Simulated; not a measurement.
# Transmission past a defect: zigzag graphene nanoribbon (N = 4, H edges), N in place of one C, part 3 of 4

Aim: how much does this defect scatter, and at which energies?

DFT PBE, plane waves, PAW; relaxation of a wire's period (the session's first sound run).

So far. Step 2 (The relaxed wire): The cell's length comes to 2.462 Å with an absolute moment of 0.55 μB a cell. Step 3 (Bands of the perfect wire): At the computed energy nearest the Fermi level there are 1 spin-up and 1 spin-down channels, and the thermal average gives 1.00 G₀.

## 4. Relaxation of the scattering region

This step: DFT PBE, plane waves, PAW; relaxation of a junction in a wire, ends held.

System of this step: zigzag graphene nanoribbon (N = 4, H edges), N in place of one C. The cell holds 90 atoms: 18 H, 71 C and 1 N. Its edges and angles: a = 16.240 Å, b = 7.000 Å, c = 22.162 Å, α = 90.0°, β = 90.0°, γ = 90.0°. Regions: held atoms, 60 atoms (12 H and 48 C); free atoms, 30 atoms (6 H, 23 C and 1 N). Vacuum lies along a and b. The structure's axis is c.

30 atoms at the defect are free to relax, while 60 stay where the perfect wire has them, so that the ends still repeat as a lead.

Input file input.yaml:

```yaml
crystal:
  lattice:
    - [16.24, 0.0, 0.0]
    - [0.0, 7.0, 0.0]
    - [0.0, 0.0, 22.1619200074]
  atoms:
    - { symbol: H, position: [0.21414059, 0.5, 0.0] }
    - { symbol: C, position: [0.281389749, 0.5, 0.0], spin: 0.13 }
    - { symbol: C, position: [0.455769519, 0.5, 0.0] }
    - { symbol: C, position: [0.544230481, 0.5, 0.0] }
    - { symbol: C, position: [0.718610251, 0.5, 0.0], spin: 0.13 }
    - { symbol: H, position: [0.78585941, 0.5, 0.0] }
    - { symbol: C, position: [0.323314942, 0.5, 0.055555556] }
    - { symbol: C, position: [0.412337968, 0.5, 0.055555556] }
    - { symbol: C, position: [0.587662032, 0.5, 0.055555556] }
    - { symbol: C, position: [0.676685058, 0.5, 0.055555556] }
    - { symbol: H, position: [0.21414059, 0.5, 0.111111111] }
    - { symbol: C, position: [0.281389749, 0.5, 0.111111111], spin: 0.13 }
    - { symbol: C, position: [0.455769519, 0.5, 0.111111111] }
    - { symbol: C, position: [0.544230481, 0.5, 0.111111111] }
    - { symbol: C, position: [0.718610251, 0.5, 0.111111111], spin: 0.13 }
    - { symbol: H, position: [0.78585941, 0.5, 0.111111111] }
    - { symbol: C, position: [0.323314942, 0.5, 0.166666667] }
    - { symbol: C, position: [0.412337968, 0.5, 0.166666667] }
    - { symbol: C, position: [0.587662032, 0.5, 0.166666667] }
    - { symbol: C, position: [0.676685058, 0.5, 0.166666667] }
    - { symbol: H, position: [0.21414059, 0.5, 0.222222222] }
    - { symbol: C, position: [0.281389749, 0.5, 0.222222222], spin: 0.13 }
    - { symbol: C, position: [0.455769519, 0.5, 0.222222222] }
    - { symbol: C, position: [0.544230481, 0.5, 0.222222222] }
    - { symbol: C, position: [0.718610251, 0.5, 0.222222222], spin: 0.13 }
    - { symbol: H, position: [0.78585941, 0.5, 0.222222222] }
    - { symbol: C, position: [0.323314942, 0.5, 0.277777778] }
    - { symbol: C, position: [0.412337968, 0.5, 0.277777778] }
    - { symbol: C, position: [0.587662032, 0.5, 0.277777778] }
    - { symbol: C, position: [0.676685058, 0.5, 0.277777778] }
    - { symbol: H, position: [0.21414059, 0.5, 0.333333333] }
    - { symbol: C, position: [0.281389749, 0.5, 0.333333333], spin: 0.13 }
    - { symbol: C, position: [0.455769519, 0.5, 0.333333333] }
    - { symbol: C, position: [0.544230481, 0.5, 0.333333333] }
    - { symbol: C, position: [0.718610251, 0.5, 0.333333333], spin: 0.13 }
    - { symbol: H, position: [0.78585941, 0.5, 0.333333333] }
    - { symbol: C, position: [0.323314942, 0.5, 0.388888889] }
    - { symbol: C, position: [0.412337968, 0.5, 0.388888889] }
    - { symbol: C, position: [0.587662032, 0.5, 0.388888889] }
    - { symbol: C, position: [0.676685058, 0.5, 0.388888889] }
    - { symbol: H, position: [0.21414059, 0.5, 0.444444444] }
    - { symbol: C, position: [0.281389749, 0.5, 0.444444444], spin: 0.13 }
    - { symbol: C, position: [0.455769519, 0.5, 0.444444444] }
    - { symbol: C, position: [0.544230481, 0.5, 0.444444444] }
    - { symbol: C, position: [0.718610251, 0.5, 0.444444444], spin: 0.13 }
    - { symbol: H, position: [0.78585941, 0.5, 0.444444444] }
    - { symbol: C, position: [0.323314942, 0.5, 0.5] }
    - { symbol: C, position: [0.412337968, 0.5, 0.5] }
    - { symbol: "N", position: [0.587662032, 0.5, 0.5], spin: 0.3 }
    - { symbol: C, position: [0.676685058, 0.5, 0.5] }
    - { symbol: H, position: [0.21414059, 0.5, 0.555555556] }
    - { symbol: C, position: [0.281389749, 0.5, 0.555555556], spin: 0.13 }
    - { symbol: C, position: [0.455769519, 0.5, 0.555555556] }
    - { symbol: C, position: [0.544230481, 0.5, 0.555555556] }
    - { symbol: C, position: [0.718610251, 0.5, 0.555555556], spin: 0.13 }
    - { symbol: H, position: [0.78585941, 0.5, 0.555555556] }
    - { symbol: C, position: [0.323314942, 0.5, 0.611111111] }
    - { symbol: C, position: [0.412337968, 0.5, 0.611111111] }
    - { symbol: C, position: [0.587662032, 0.5, 0.611111111] }
    - { symbol: C, position: [0.676685058, 0.5, 0.611111111] }
    - { symbol: H, position: [0.21414059, 0.5, 0.666666667] }
    - { symbol: C, position: [0.281389749, 0.5, 0.666666667], spin: 0.13 }
    - { symbol: C, position: [0.455769519, 0.5, 0.666666667] }
    - { symbol: C, position: [0.544230481, 0.5, 0.666666667] }
    - { symbol: C, position: [0.718610251, 0.5, 0.666666667], spin: 0.13 }
    - { symbol: H, position: [0.78585941, 0.5, 0.666666667] }
    - { symbol: C, position: [0.323314942, 0.5, 0.722222222] }
    - { symbol: C, position: [0.412337968, 0.5, 0.722222222] }
    - { symbol: C, position: [0.587662032, 0.5, 0.722222222] }
    - { symbol: C, position: [0.676685058, 0.5, 0.722222222] }
    - { symbol: H, position: [0.21414059, 0.5, 0.777777778] }
    - { symbol: C, position: [0.281389749, 0.5, 0.777777778], spin: 0.13 }
    - { symbol: C, position: [0.455769519, 0.5, 0.777777778] }
    - { symbol: C, position: [0.544230481, 0.5, 0.777777778] }
    - { symbol: C, position: [0.718610251, 0.5, 0.777777778], spin: 0.13 }
    - { symbol: H, position: [0.78585941, 0.5, 0.777777778] }
    - { symbol: C, position: [0.323314942, 0.5, 0.833333333] }
    - { symbol: C, position: [0.412337968, 0.5, 0.833333333] }
    - { symbol: C, position: [0.587662032, 0.5, 0.833333333] }
    - { symbol: C, position: [0.676685058, 0.5, 0.833333333] }
    - { symbol: H, position: [0.21414059, 0.5, 0.888888889] }
    - { symbol: C, position: [0.281389749, 0.5, 0.888888889], spin: 0.13 }
    - { symbol: C, position: [0.455769519, 0.5, 0.888888889] }
    - { symbol: C, position: [0.544230481, 0.5, 0.888888889] }
    - { symbol: C, position: [0.718610251, 0.5, 0.888888889], spin: 0.13 }
    - { symbol: H, position: [0.78585941, 0.5, 0.888888889] }
    - { symbol: C, position: [0.323314942, 0.5, 0.944444444] }
    - { symbol: C, position: [0.412337968, 0.5, 0.944444444] }
    - { symbol: C, position: [0.587662032, 0.5, 0.944444444] }
    - { symbol: C, position: [0.676685058, 0.5, 0.944444444] }
magnetization:
  spin_polarized: true
kpoints:
  mp_grid: { grid: [1, 1, 2] }
scf:
  occupations: { method: fermi_dirac, width: 0.1 }
hamiltonian:
  xc: pbe
relax:
  constraints:
    - { sites: [0, 1, 2, 3, 4, 5, 6, 7, 8, 9, 10, 11, 12, 13, 14, 15, 16, 17, 18, 19, 20, 21, 22, 23, 24, 25, 26, 27, 28, 29, 60, 61, 62, 63, 64, 65, 66, 67, 68, 69, 70, 71, 72, 73, 74, 75, 76, 77, 78, 79, 80, 81, 82, 83, 84, 85, 86, 87, 88, 89] }
  f_tol: 0.04
  max_steps: 35
```

On the command line:

```
> dft run input.yaml --threads 16 --pin off --max-ram 61440MiB --backend cuda --events-out ev --progress --plain --runs-dir out
```

Numbers of over 12 decimals in the logs are rounded to 6 here.

Log:

```text
Warning: crystal.symmetry: narrowed to the stabiliser of the relax constraints — unitary ops 4 → 2; lowered at sites 30, 31, 32, 33, 34, 35, 60, 61, 62, 63, 64, 65 (the operations that carried what is held of a site onto what its image site leaves free; the constrained walk keeps no symmetry that its constraints do not admit)
[...]
Crystal: 90 atoms, lattice volume = 2519.367 Å³
Basis set: ecut = 420 eV, 49311 PW (Γ), exchange–correlation on 240×96×300 points (8 copies of the dense FFT grid, shifted against one another)
Bands: 245, of which v1, the nominal top of the filled ones, is band 154 counted from 1 (153 counted from 0)
Symmetry: 2 space group operations
k-points: 2
[...]
Starting moments: Σ|m| = 2.64 μB on 19 of 90 sites
[...]
SCF iter   1: F=—  HF=-18533.775787 eV  |F-HF|=—  |Δ(HF+E_count)|=         —  Δρ=3.64e-2 (↑3.51e-2 ↓3.64e-2)  dr2=1.32e2  dr2_m=7.44e-2  M=0.967 μB ∫|m|=1.421 μB  β_m=0.30  ethr=3.10e-3  ⟨swp⟩=5.0  Hψ=4302  notcnv=0  defer=189
[...]
SCF iter   2: F=—  HF=-18500.794246 eV  |F-HF|=—  |Δ(HF+E_count)|=    3.30e1  Δρ=2.30e-2 (↑2.21e-2 ↓2.30e-2)  dr2=5.08e1  dr2_m=4.15e-2  M=0.942 μB ∫|m|=1.372 μB  β_m=0.30  ethr=3.10e-3  ⟨swp⟩=3.0  Hψ=1817  notcnv=0  defer=298
[...]
SCF iter  19: F=—  HF=-18482.502505 eV  |F-HF|=—  |Δ(HF+E_count)|=   6.74e-4  Δρ=2.51e-4 (↑1.71e-4 ↓2.51e-4)  dr2=1.21e-3  dr2_m=1.01e-3  M=1.333 μB ∫|m|=1.875 μB  β_m=0.30  ethr=8.67e-9  ⟨swp⟩=3.0  Hψ=1423  notcnv=0  defer=303
[...]
spin-set hold released at iteration 19 (site moments' squared step at or under half its running peak, from the soft ceiling on): the magnetisation degrees of freedom join the quasi-Newton model from the next iteration; the mixer history was flushed
SCF iter  20: F=—  HF=-18482.503124 eV  |F-HF|=—  |Δ(HF+E_count)|=   6.18e-4  Δρ=2.42e-4 (↑1.74e-4 ↓2.42e-4)  dr2=8.98e-4  dr2_m=9.86e-4  M=1.353 μB ∫|m|=1.910 μB  β_m=0.17  ethr=8.67e-9  ⟨swp⟩=3.0  Hψ=1423  notcnv=0  defer=303
[...]
SCF iter  40: F=-18482.526129 eV  HF=-18482.526136 eV  |F-HF|=6.68e-6  |Δ(HF+E_count)|=   2.83e-5  Δρ=8.98e-6 (↑7.27e-6 ↓8.98e-6)  dr2=8.56e-6  dr2_m=2.03e-7  M=0.634 μB ∫|m|=4.166 μB  ethr=3.19e-9  ⟨swp⟩=4.0  Hψ=2263  notcnv=0
at 5 of the mixer's solves, the last at iteration 33, it left a direction of its history that read negative out of its fit and stepped the other way along it
SCF 1 converged in 40 iterations: F = -18482.526129 eV  dr2 = 8.56e-6
[...]
relax step   1: F+E_penalty+E_count = -18482.52612902 eV  Δ(F+E_penalty+E_count) = +0.000e0 eV  max|allowed force component| = 7.681e-1 eV/Å  Δτ_max = 0.0000 Å  (40 SCF iters, dr2 threshold 4.00e-5 eV, accepted)
[...]
SCF 2 converged in 6 iterations: F = -18482.573889 eV  dr2 = 2.79e-6
[...]
relax step   2: F+E_penalty+E_count = -18482.57388925 eV  Δ(F+E_penalty+E_count) = -4.776e-2 eV  max|allowed force component| = 3.438e-1 eV/Å  Δτ_max = 0.0419 Å  (6 SCF iters, dr2 threshold 3.69e-5 eV, accepted)
[...]
SCF 3 converged in 8 iterations: F = -18482.584457 eV  dr2 = 1.69e-7
[...]
relax step   3: F+E_penalty+E_count = -18482.58445665 eV  Δ(F+E_penalty+E_count) = -1.057e-2 eV  max|allowed force component| = 3.692e-2 eV/Å  Δτ_max = 0.0308 Å  (8 SCF iters, dr2 threshold 7.39e-6 eV, accepted)
[...]
SCF 4 converged in 4 iterations: F = -18482.584457 eV  dr2 = 7.97e-9
relax step   4: F+E_penalty+E_count = -18482.58445682 eV  Δ(F+E_penalty+E_count) = -1.729e-7 eV  max|allowed force component| = 3.691e-2 eV/Å  Δτ_max = 0.0000 Å  (4 SCF iters, accepted)
SCF converged after 4 iterations
[...]
- { symbol: C, position: [0.323314942, 0.5, 0.166666667] }
    - { symbol: C, position: [0.412338, 0.5, 0.166666667] }
    - { symbol: C, position: [0.587662032, 0.5, 0.166666667] }
    - { symbol: C, position: [0.676685058, 0.5, 0.166666667] }
    - { symbol: H, position: [0.21414059, 0.5, 0.222222] }
    - { symbol: C, position: [0.281389749, 0.5, 0.222222] }
    - { symbol: C, position: [0.455769519, 0.5, 0.222222] }
    - { symbol: C, position: [0.544230, 0.5, 0.222222] }
    - { symbol: C, position: [0.718610251, 0.5, 0.222222] }
    - { symbol: H, position: [0.78585941, 0.5, 0.222222] }
    - { symbol: C, position: [0.323314942, 0.5, 0.277778] }
    - { symbol: C, position: [0.412338, 0.5, 0.277778] }
    - { symbol: C, position: [0.587662032, 0.5, 0.277778] }
    - { symbol: C, position: [0.676685058, 0.5, 0.277778] }
    - { symbol: H, position: [0.214572, 0.5, 0.333740] }
    - { symbol: C, position: [0.281811, 0.5, 0.333466] }
    - { symbol: C, position: [0.455940, 0.5, 0.333307] }
    - { symbol: C, position: [0.544026, 0.5, 0.333456] }
    - { symbol: C, position: [0.718392, 0.5, 0.333730] }
    - { symbol: H, position: [0.785615, 0.5, 0.334000] }
    - { symbol: C, position: [0.323906, 0.5, 0.388993] }
    - { symbol: C, position: [0.412951, 0.5, 0.388971] }
    - { symbol: C, position: [0.587491, 0.5, 0.389503] }
    - { symbol: C, position: [0.676456, 0.5, 0.388813] }
    - { symbol: H, position: [0.214726, 0.5, 0.444336] }
    - { symbol: C, position: [0.281957, 0.5, 0.444403] }
    - { symbol: C, position: [0.456198, 0.5, 0.444718] }
    - { symbol: C, position: [0.544285, 0.5, 0.444717] }
    - { symbol: C, position: [0.716119, 0.5, 0.445058] }
    - { symbol: H, position: [0.783158, 0.5, 0.447040] }
    - { symbol: C, position: [0.323636, 0.5, 0.500047] }
    - { symbol: C, position: [0.412392, 0.5, 0.500061] }
    - { symbol: N, position: [0.586545, 0.5, 0.500101] }
    - { symbol: C, position: [0.674161, 0.5, 0.500117] }
    - { symbol: H, position: [0.214564, 0.5, 0.555590] }
    - { symbol: C, position: [0.281795, 0.5, 0.555638] }
    - { symbol: C, position: [0.456162, 0.5, 0.555418] }
    - { symbol: C, position: [0.544316, 0.5, 0.555485] }
    - { symbol: C, position: [0.716240, 0.5, 0.555164] }
    - { symbol: H, position: [0.783277, 0.5, 0.553085] }
    - { symbol: C, position: [0.323580, 0.5, 0.611110] }
    - { symbol: C, position: [0.412720, 0.5, 0.611098] }
    - { symbol: C, position: [0.587694, 0.5, 0.610661] }
    - { symbol: C, position: [0.676711, 0.5, 0.611448] }
    - { symbol: H, position: [0.21414059, 0.5, 0.666666667] }
    - { symbol: C, position: [0.281389749, 0.5, 0.666666667] }
    - { symbol: C, position: [0.455769519, 0.5, 0.666666667] }
    - { symbol: C, position: [0.544230, 0.5, 0.666666667] }
    - { symbol: C, position: [0.718610251, 0.5, 0.666666667] }
    - { symbol: H, position: [0.78585941, 0.5, 0.666666667] }
    - { symbol: C, position: [0.323314942, 0.5, 0.722222222] }
[...]
- { symbol: H, position: [0.21414059, 0.5, 0.777778] }
[...]
- { symbol: H, position: [0.78585941, 0.5, 0.777778] }
    - { symbol: C, position: [0.323314942, 0.5, 0.833333] }
    - { symbol: C, position: [0.412338, 0.5, 0.833333] }
    - { symbol: C, position: [0.587662032, 0.5, 0.833333] }
    - { symbol: C, position: [0.676685058, 0.5, 0.833333] }
    - { symbol: H, position: [0.21414059, 0.5, 0.888889] }
    - { symbol: C, position: [0.281389749, 0.5, 0.888889] }
    - { symbol: C, position: [0.455769519, 0.5, 0.888889] }
    - { symbol: C, position: [0.544230, 0.5, 0.888889] }
    - { symbol: C, position: [0.718610251, 0.5, 0.888889] }
    - { symbol: H, position: [0.78585941, 0.5, 0.888889] }
    - { symbol: C, position: [0.323314942, 0.5, 0.944444444] }
    - { symbol: C, position: [0.412338, 0.5, 0.944444444] }
    - { symbol: C, position: [0.587662032, 0.5, 0.944444444] }
    - { symbol: C, position: [0.676685058, 0.5, 0.944444444] }
```

Wall time 7.8 s (1 × NVIDIA GB200 with 16 threads of Arm Neoverse V2, shared host); peak memory 1.7 GiB.

The steps of the relaxation:

```
step  energy less that of the first step (eV)  largest force component (eV/Å)
   1                                   0.0000                          0.7681
   2                                  -0.0478                          0.3438
   3                                  -0.0583                          0.0369
   4                                  -0.0583                          0.0369
```

The atoms that moved most (Å):

```
atom      dx     dy      dz  length
 H46  -0.044  0.000   0.058   0.072
 H56  -0.042  0.000  -0.055   0.069
 C45  -0.040  0.000   0.014   0.043
 C50  -0.041  0.000   0.003   0.041
 C55  -0.038  0.000  -0.009   0.039
 N49  -0.018  0.000   0.002   0.018
 H36  -0.004  0.000   0.015   0.015
 C39  -0.003  0.000   0.014   0.014
```

This step gave:

* energy at zero smearing: -18482.4292 eV
* total moment: 0.6539 μB
* absolute moment: 4.166 μB

The largest force component on a free atom ends at 0.037 eV/Å, under the limit of 0.04. N ends nearest to C at 1.41 Å, C at 1.41 Å and C at 1.42 Å.

(Part 3 of 4 ends here.)

[Logs are printed without paths, hosts, clocks, repeated set-up lines and the standing remarks that a program may print on its own settings, such as how far it seeks lower states.]

[Hosts, paths, dates, database ids (printed as entryN), source tags and the programs' standing remarks are cut or masked in the printed files.]
